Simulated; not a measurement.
# Be(0001) + 1 ML F (hollow) / vacuum / Be(0001): current against voltage, part 2 of 2

Aim: the current through Be(0001) + 1 ML F (hollow) / vacuum / Be(0001) against voltage, with the density solved under bias.

unnamed code; plane-wave DFT, PBE, PAW files; relaxation of a short slab with its outermost layers held (the session's first sound run).

So far. Step 2 (Relaxing the junction's middle): The largest force component on a free atom ends at 0.0060 eV/Å, under the tolerance of 0.03, after 6 steps.

**3. The bias sweep**

Bulk layers are now laid under and over the relaxed middle, so that the leads repeat exactly. The density is solved on a 10×10 mesh with one point along the slab's normal, since vacuum closes the cell; the transmission takes a finer 22×22 mesh, because tunnelling weighs small parts of the zone. The current is taken at 300 K, and the energy step of 0.036 eV resolves that Fermi function; the density is filled with the wider smearing of 0.1 eV, which the coarser mesh needs. The outer part of each lead acts as a reservoir. Both signs of the bias are run because the two electrodes differ.

This step: plane-wave DFT, PBE, PAW files; density and current solved under bias between two reservoirs (Landauer), middle relaxed in a short slab, bulk layers laid on.

System of this step: Be(0001) + 1 ML F (hollow) / vacuum / Be(0001). The cell holds 28 atoms: 27 Be and 1 F. Its edges and angles: a = 2.287 Å, b = 2.287 Å, c = 64.568 Å, α = 90.0°, β = 90.0°, γ = 120.0°. It derives from Be. Regions: left lead, 15 atoms (14 Be and 1 F); right lead, 13 atoms (13 Be). Vacuum lies along c.

Input file input.yaml:

```yaml
crystal:
  lattice:
    - [2.2866, 0.0, 0.0]
    - [-1.1433, 1.9802536883, 0.0]
    - [0.0, 0.0, 64.5675638]
  atoms:
    - { symbol: Be, position: [0.3333333333, 0.6666666667, 0.1084135685] }
    - { symbol: Be, position: [0.0, 0.0, 0.1361620213] }
    - { symbol: Be, position: [0.3333333333, 0.6666666667, 0.1639104742] }
    - { symbol: Be, position: [0.0, 0.0, 0.191658927] }
    - { symbol: Be, position: [0.3333333333, 0.6666666667, 0.2194073799] }
    - { symbol: Be, position: [0.0, 0.0, 0.2471558328] }
    - { symbol: Be, position: [0.3333333333, 0.6666666667, 0.2749042856] }
    - { symbol: Be, position: [0.0, 0.0, 0.3026527385] }
    - { symbol: Be, position: [0.3333333333, 0.6666666667, 0.3304011913] }
    - { symbol: Be, position: [0.0, 0.0, 0.3581496442] }
    - { symbol: Be, position: [0.3333333333, 0.6666666667, 0.385898097] }
    - { symbol: Be, position: [0.0, 0.0, 0.4136465499] }
    - { symbol: Be, position: [0.3333333333, 0.6666666667, 0.441661498] }
    - { symbol: Be, position: [0.0, 0.0, 0.4703209434] }
    - { symbol: F, position: [0.3333333333, 0.6666666667, 0.4855929513] }
    - { symbol: Be, position: [0.0, 0.0, 0.5577962557] }
    - { symbol: Be, position: [0.3333333333, 0.6666666667, 0.5863534501] }
    - { symbol: Be, position: [0.0, 0.0, 0.614101903] }
    - { symbol: Be, position: [0.3333333333, 0.6666666667, 0.6418503558] }
    - { symbol: Be, position: [0.0, 0.0, 0.6695988087] }
    - { symbol: Be, position: [0.3333333333, 0.6666666667, 0.6973472615] }
    - { symbol: Be, position: [0.0, 0.0, 0.7250957144] }
    - { symbol: Be, position: [0.3333333333, 0.6666666667, 0.7528441672] }
    - { symbol: Be, position: [0.0, 0.0, 0.7805926201] }
    - { symbol: Be, position: [0.3333333333, 0.6666666667, 0.808341073] }
    - { symbol: Be, position: [0.0, 0.0, 0.8360895258] }
    - { symbol: Be, position: [0.3333333333, 0.6666666667, 0.8638379787] }
    - { symbol: Be, position: [0.0, 0.0, 0.8915864315] }
kpoints:
  mp_grid: { grid: [10, 10, 1] }
hamiltonian:
  xc: pbe
scf:
  occupations: { method: fermi_dirac, width: 0.1 }
  max_iter: 80
output:
  current_voltage:
    leads: [[4, 6], [22, 24]]
    bias: [0.5, -0.5, 1.0, -1.0]
    kmesh: [22, 22]
    de: 0.036
    electrode_ends: [14, 15]
  write_potential: true
  write_density: true
  volumetric_format: npy
  elf: true
```

Started as:

```console
> dft run input.yaml --threads 8 --pin off --max-ram 14336MiB --backend cpu --events-out ev --progress --plain --runs-dir out
```

Numbers of over 12 decimals in the logs are rounded to 6 here.

The log of the run:

```text
[...]
Crystal: 28 atoms, lattice volume = 292.365 Å³
Basis set: ecut = 420 eV, 5663 PW (Γ)
Bands: 59, of which v1, the nominal top of the filled ones, is band 31 counted from 1 (30 counted from 0)
Symmetry: 6 space group operations
[...]
k-points: 14 of 100 (time reversal used)
[...]
SCF iter   1: F=—  HF=-3311.781961 eV  |F-HF|=—  |Δ(HF+E_count)|=         —  Δρ=8.41e-3  dr2=6.96e1  ethr=1.77e-3  ⟨swp⟩=9.4  Hψ=5852  notcnv=0  defer=164
[...]
SCF iter  12: F=-3311.409004 eV  HF=-3311.409004 eV  |F-HF|=1.06e-8  |Δ(HF+E_count)|=   5.91e-9  Δρ=9.98e-7  dr2=1.21e-8  ethr=1.64e-10  ⟨swp⟩=20.9  Hψ=4836  notcnv=0
SCF 1 converged in 12 iterations: F = -3311.409004 eV  dr2 = 1.21e-8
[...]
bias +0 V, iteration  1: dr2 7.89e-2 eV, mean Fermi level 4.8096 eV
bias +0 V, iteration  2: dr2 1.74e-3 eV, mean Fermi level 4.8115 eV
bias +0 V, iteration  3: dr2 8.44e-5 eV, mean Fermi level 4.8123 eV
bias +0 V, iteration  4: dr2 3.07e-6 eV, mean Fermi level 4.8122 eV
bias +0 V, iteration  5: dr2 4.15e-7 eV, mean Fermi level 4.8123 eV
bias +0 V, iteration  6: dr2 4.05e-8 eV, mean Fermi level 4.8123 eV
bias +0.5 V, iteration  1: dr2 4.80e1 eV, mean Fermi level 4.8155 eV
bias +0.5 V, iteration  2: dr2 5.64e0 eV, mean Fermi level 4.8097 eV
bias +0.5 V, iteration  3: dr2 4.61e-2 eV, mean Fermi level 4.8018 eV
bias +0.5 V, iteration  4: dr2 4.27e-3 eV, mean Fermi level 4.8057 eV
bias +0.5 V, iteration  5: dr2 2.25e-4 eV, mean Fermi level 4.8058 eV
bias +0.5 V, iteration  6: dr2 1.09e-4 eV, mean Fermi level 4.8058 eV
bias +0.5 V, iteration  7: dr2 1.58e-5 eV, mean Fermi level 4.8059 eV
bias +0.5 V, iteration  8: dr2 2.82e-7 eV, mean Fermi level 4.8061 eV
bias +0.5 V, iteration  9: dr2 6.56e-8 eV, mean Fermi level 4.8060 eV
bias -0.5 V, iteration  1: dr2 4.84e-4 eV, mean Fermi level 4.8175 eV
bias -0.5 V, iteration  2: dr2 2.01e-4 eV, mean Fermi level 4.8170 eV
bias -0.5 V, iteration  3: dr2 1.15e-5 eV, mean Fermi level 4.8169 eV
bias -0.5 V, iteration  4: dr2 1.75e-6 eV, mean Fermi level 4.8169 eV
bias -0.5 V, iteration  5: dr2 9.90e-8 eV, mean Fermi level 4.8169 eV
bias +1 V, iteration  1: dr2 2.20e-3 eV, mean Fermi level 4.8015 eV
bias +1 V, iteration  2: dr2 1.82e-3 eV, mean Fermi level 4.8000 eV
bias +1 V, iteration  3: dr2 3.59e-4 eV, mean Fermi level 4.8001 eV
bias +1 V, iteration  4: dr2 1.71e-4 eV, mean Fermi level 4.7994 eV
bias +1 V, iteration  5: dr2 6.02e-6 eV, mean Fermi level 4.7991 eV
bias +1 V, iteration  6: dr2 1.38e-5 eV, mean Fermi level 4.7990 eV
bias +1 V, iteration  7: dr2 1.52e-6 eV, mean Fermi level 4.7989 eV
bias +1 V, iteration  8: dr2 1.90e-7 eV, mean Fermi level 4.7989 eV
bias +1 V, iteration  9: dr2 1.74e-7 eV, mean Fermi level 4.7989 eV
bias +1 V, iteration 10: dr2 5.99e-9 eV, mean Fermi level 4.7988 eV
bias -1 V, iteration  1: dr2 1.92e-3 eV, mean Fermi level 4.8238 eV
bias -1 V, iteration  2: dr2 2.38e-4 eV, mean Fermi level 4.8230 eV
bias -1 V, iteration  3: dr2 7.76e-5 eV, mean Fermi level 4.8226 eV
bias -1 V, iteration  4: dr2 2.20e-5 eV, mean Fermi level 4.8226 eV
bias -1 V, iteration  5: dr2 1.54e-6 eV, mean Fermi level 4.8225 eV
bias -1 V, iteration  6: dr2 6.94e-7 eV, mean Fermi level 4.8224 eV
bias -1 V, iteration  7: dr2 2.96e-7 eV, mean Fermi level 4.8224 eV
bias -1 V, iteration  8: dr2 3.34e-8 eV, mean Fermi level 4.8224 eV
transmission: 195 of 1924 steps passed
transmission: 396 of 1924 steps passed
[...]
transmission: 1924 of 1924 steps passed
[...]
SCF converged after 12 iterations
Free energy (F): -3311.409004 eV
[...]
Internal energy: -3311.236181 eV  (E = F + TS)
E sigma→0 (E₀):  -3311.322593 eV
Entropy (-TS):   -0.172823 eV (-6.172 meV/atom)
Fermi energy:    4.804214 eV
[...]
--- Band table (eV; the first three rows and the last of 14) ---
  k-point 0: bands = [... 27 lower, 0.2237, 0.3754, 2.1111, 2.2261, 2.2415, 6.3214, 6.4719, 7.0718, ... 24 higher]
  k-point 1: bands = [... 27 lower, 0.5690, 0.7290, 2.4382, 2.5529, 2.5677, 6.4201, 6.5786, 7.1980, ... 24 higher]
  k-point 2: bands = [... 27 lower, 1.5847, 1.7750, 3.3940, 3.5140, 3.5233, 6.6256, 6.8208, 7.4796, ... 24 higher]
  k-point 13: bands = [... 27 lower, 4.5733, 4.6094, 4.6355, 4.6638, 4.7646, 4.8525, 4.9427, 5.0010, ... 24 higher]
--- Current–voltage curve ---
  leads      : [4, 6] from 7.00 to 26.71 and [22, 24] from 37.86 to 57.57 Å, reservoirs outside 19.54 and 45.03
  electrodes : end at 31.35 and 36.02 Å
  density    : 80 bands, filled at a thermal energy of 1.000e-1 eV; current at 300 K
  bias (V)   current (A)   every other point   every other energy   edges, levels   drop (V)   electrons moved   misfit (meV)   iterations
        +0      0.0000e0            0.0000e0             0.0000e0        0.0000e0     +0.000            0.00e0           83.5   6
      +0.5    4.4459e-10          3.7595e-10           4.4434e-10      2.0860e-13     +0.496           3.98e-3           81.7   9
      -0.5   -3.3034e-10         -2.7400e-10          -3.3023e-10      5.6839e-14     -0.496          -3.98e-3           83.7   5
        +1     1.0129e-9          7.6785e-10            1.0122e-9      1.1367e-13     +0.992           7.95e-3           79.9   10
        -1   -6.6469e-10         -5.6152e-10          -6.6449e-10      2.4265e-13     -0.992          -7.97e-3           83.7   8
  At 0 V the conductance is 1.3093e-9 S, 2.8916e10 S/m².
```

Wall time 55 s (8 threads of Intel Xeon Platinum 8488C (Sapphire Rapids), shared host); peak memory 1.4 GiB; 6 min of CPU time.

This step gave:

```
free energy                               : -3311.4090 eV
energy at zero smearing                   : -3311.3226 eV
Fermi energy                              : 4.804 eV
conductance at 0 V                        : 2.89e10 S/m²
conductance at 0 V per cell               : 1.69e-5 G₀
current at 0.5 V                          : 4.45e-10 A
voltage drop at 0.5 V                     : 0.4958 V
current at -0.5 V                         : -3.30e-10 A
voltage drop at -0.5 V                    : -0.4959 V
current at 1 V                            : 1.01e-9 A
voltage drop at 1 V                       : 0.9917 V
current at -1 V                           : -6.65e-10 A
voltage drop at -1 V                      : -0.9917 V
cell area                                 : 4.528 Å²
I/V at the lowest positive bias, per cell : 1.15e-5 G₀
```

Cell area 4.528 Å². The current through one cell, I by bias:

```
bias (V)  current through one cell, I (nA)
  -1.000                            -0.665
  -0.500                            -0.330
   0.000                                 0
   0.500                             0.445
   1.000                              1.01
```

Curves for up to five of the biases; the window between the two Fermi levels is ±V/2. Table of transmission per spin, zone mean by energy, zero at the mean Fermi level; read off at these points:

```
energy (eV)     0 V   0.5 V  -0.5 V     1 V    -1 V
     -0.792       -       -       -  2.2e-5  1.4e-5
     -0.684       -       -       -  2.4e-5  1.3e-5
     -0.576       -       -       -  2.2e-5  1.3e-5
     -0.468       -  2.3e-5  1.6e-5  1.8e-5  1.1e-5
     -0.324       -  2.3e-5  1.6e-5  9.6e-6  7.5e-6
     -0.216  2.2e-5  1.8e-5  1.3e-5  9.3e-6  6.1e-6
     -0.180  2.2e-5  1.7e-5  1.3e-5  9.1e-6  6.0e-6
     -0.108  2.1e-5  1.8e-5  1.0e-5  7.5e-6  5.3e-6
      0.000  1.7e-5  9.3e-6  7.4e-6  7.1e-6  4.2e-6
      0.108  1.5e-5  8.5e-6  6.8e-6  1.7e-5  8.1e-6
      0.216  8.5e-6  7.4e-6  5.5e-6  1.6e-5  9.8e-6
      0.324       -  1.0e-5  4.1e-6  1.2e-5  9.6e-6
      0.468       -  5.5e-6  2.6e-6  1.9e-5  1.4e-5
      0.576       -       -       -  1.5e-5  1.1e-5
      0.684       -       -       -  8.7e-6  6.0e-6
      0.792       -       -       -  6.8e-6  5.1e-6
```

Table of open channels of the leads at 0 V, zone mean by energy, zero at the Fermi level:

```
energy (eV)  channels left  channels right
     -0.288          0.248           0.223
     -0.252          0.223           0.223
     -0.216          0.223           0.223
     -0.180          0.223           0.223
     -0.144          0.223           0.223
     -0.108          0.198           0.198
     -0.072          0.198           0.198
     -0.036          0.198           0.186
      0.000          0.186           0.186
      0.036          0.186           0.186
      0.072          0.186           0.186
      0.108          0.161           0.161
      0.144          0.161           0.161
      0.180          0.161           0.136
      0.216          0.136           0.136
      0.252          0.136           0.136
      0.288          0.136           0.136
```

The Hartree potential energy less that at 0 V, planar mean by z:

```
z (Å)  0.5 V (eV)  -0.5 V (eV)  1 V (eV)  -1 V (eV)
  2.5       0.105       -0.101     0.213     -0.210
  5.0       0.214       -0.205     0.428     -0.423
  7.5       0.243       -0.244     0.486     -0.485
 10.0       0.244       -0.247     0.487     -0.492
 12.5       0.244       -0.248     0.487     -0.494
 15.0       0.244       -0.243     0.487     -0.485
 17.5       0.243       -0.237     0.485     -0.473
 20.0       0.243       -0.242     0.486     -0.483
 22.5       0.244       -0.244     0.487     -0.488
 25.0       0.244       -0.246     0.488     -0.490
 27.5       0.247       -0.249     0.493     -0.496
 30.0       0.247       -0.248     0.493     -0.496
 32.5      0.0856      -0.0855     0.172     -0.169
 35.0      -0.244        0.242    -0.488      0.486
 37.5      -0.256        0.254    -0.514      0.509
 40.0      -0.256        0.255    -0.514      0.511
 42.5      -0.256        0.255    -0.513      0.511
 45.0      -0.252        0.254    -0.505      0.510
 47.5      -0.248        0.254    -0.497      0.509
 50.0      -0.255        0.255    -0.510      0.510
 52.5      -0.257        0.255    -0.516      0.510
 55.0      -0.256        0.255    -0.513      0.510
 57.5      -0.254        0.254    -0.510      0.508
 60.0      -0.208        0.207    -0.412      0.416
 62.5     -0.0995       0.0985    -0.194      0.196
```

Valence density in the ca plane at fractional y = 0.667, with atoms of Be and F within 0.2 Å of it. It is the smooth field of the valence electrons, not physical close to the nuclei.

Ten steps, logarithmic in the rise over the least value, from '0' (0 e/Å³) to '9' (11 e/Å³), each cell a mean:
```
22222222222222222222222221000000011222222222
22222222222222222222222221000000011222222222
22222222222222222222224553100000011222222222
22222222222222222222236875100000011222222222
22222112222222211222247996200000011222222112
22222112222222211222247996200000011222222112
22222222222222222222236875100000011222222222
22222222222222222222224553100000011222222222
```
Columns run along c (16.0 Å, from fractional 0.35 to 0.60 of the cell), rows up along a (2.3 Å). Atoms in or near the plane, at fractional coordinates: Be at (0.39, 0.33), Be at (0.44, 0.33), F at (0.49, 0.33), Be at (0.59, 0.33).

ELF in the ca plane at fractional y = 0.667, with atoms of Be and F within 0.2 Å of it. It is the smooth field of the valence electrons, not physical close to the nuclei.

Values, 5 rows by 16 columns, each cell a mean:
```
0.32 0.58 0.60 0.44 0.43 0.58 0.62 0.30 0.16 0.04 0.00 0.20 0.56 0.42 0.56 0.61
0.49 0.56 0.46 0.55 0.54 0.46 0.57 0.35 0.57 0.30 0.01 0.21 0.62 0.57 0.53 0.47
0.72 0.44 0.15 0.68 0.69 0.19 0.40 0.38 0.71 0.63 0.02 0.23 0.72 0.76 0.39 0.17
0.74 0.42 0.12 0.69 0.71 0.16 0.37 0.37 0.67 0.65 0.03 0.23 0.73 0.77 0.37 0.14
0.57 0.53 0.37 0.59 0.59 0.38 0.53 0.37 0.71 0.42 0.01 0.22 0.66 0.64 0.50 0.38
```
Columns run along c (16.0 Å, from fractional 0.35 to 0.60 of the cell), rows up along a (2.3 Å). Atoms in or near the plane, at fractional coordinates: Be at (0.39, 0.33), Be at (0.44, 0.33), F at (0.49, 0.33), Be at (0.59, 0.33).

Electrostatic potential energy in the ca plane at fractional y = 0.667, with atoms of Be and F within 0.2 Å of it. With pseudopotentials it is smooth inside the atoms' cores, unlike the true potential.

Ten even steps from '0' (-40 eV) to '9' (10 eV), each cell a mean:
```
66788888886678888888657899999999998767888888
66788888886678888888657899999999998767888888
77888667887788866788777679999999999878887678
88886325888888632688874127999999999888885237
88885003788888400478871005999999999999872005
88885003788888400478871005999999999999872005
88886325888888632688874127999999999888885237
77888667887788866788777679999999999878887678
```
Columns run along c (16.0 Å, from fractional 0.35 to 0.60 of the cell; values clipped at the 3rd and 97th percentile), rows up along a (2.3 Å). Atoms in or near the plane, at fractional coordinates: Be at (0.39, 0.33), Be at (0.44, 0.33), F at (0.49, 0.33), Be at (0.59, 0.33).

The biased cycles converged, and the potential of a lead differs from one period to the next by at most 84 meV, more than the few hundredths of an eV wanted.

By hand: at 1 V the transmission averages 1.3e-5 per spin between −V/2 and V/2, so I ≈ G0 T V = 7.748×10⁻⁵ S × 1.3e-5 × 1 V = 1.0e-9 A, against 1.0e-9 A from the program's sum.

**4. Slope of the curve**

This step: plane-wave DFT, PBE, PAW files; density and current solved under bias between two reservoirs (Landauer), differences of the sweep.

The dI/dV by differences by bias:

```
bias (V)  dI/dV by differences (G0 a cell)
  -0.750                            8.6e-6
  -0.250                            8.5e-6
   0.250                            1.1e-5
   0.750                            1.5e-5
```

Rectification, by row:

```
|V| (V)  I(+V) / |I(-V)|
    0.5            1.346
      1            1.524
```

**5. What came out**

- conductance at 0 V: 2.9e10 S/m²
- current density at -1 V: -1.47e10 A/m²
- current density at -0.5 V: -7.30e9 A/m²
- current density at 0.5 V: 9.82e9 A/m²
- current density at 1 V: 2.24e10 A/m²
- voltage drop at 1 V: 0.992 V

The junction passes 2.2e10 A/m² at 1 V and has a conductance of 2.9e10 S/m² at 0 V. With 1.7e-5 G0 per surface cell the junction is in the tunnelling regime. 99.2 % of the bias falls between the cuts in the two leads at 1 V, the rest at the reservoirs. From 0.5 to 1 V in size, I/V changes by a factor of 1.1 on the positive branch (near linear) and 1.0 on the negative one (near linear). The conductance at 0 V is 1.5 times I/V at 0.5 V: the 0 V transmission averaged over ±0.25 eV is 1.7e-5; the step from there to 1.1e-5 is the change of the transmission under bias. At ±1 V the current is 1.5 times larger when the lower lead has the higher Fermi level, and the half mesh gives the same sense (1.4). The leads' potential fails to repeat by up to 84 meV, more than the few hundredths of an eV wanted. On every other k-point the current differs by up to 24 % (at 1 V), so the mesh isn't converged. After relaxation the F layer stands 0.99 Å over the lower face and 4.7 Å under the upper one. A full monolayer in a 1×1 cell is an idealisation; many of these adsorbates order at lower coverage.

[Logs are printed without paths, hosts, clocks, repeated set-up lines and the standing remarks that a program may print on its own settings, such as how far it seeks lower states.]

[Hosts, paths, dates, database ids (printed as entryN), source tags and the programs' standing remarks are cut or masked in the printed files.]
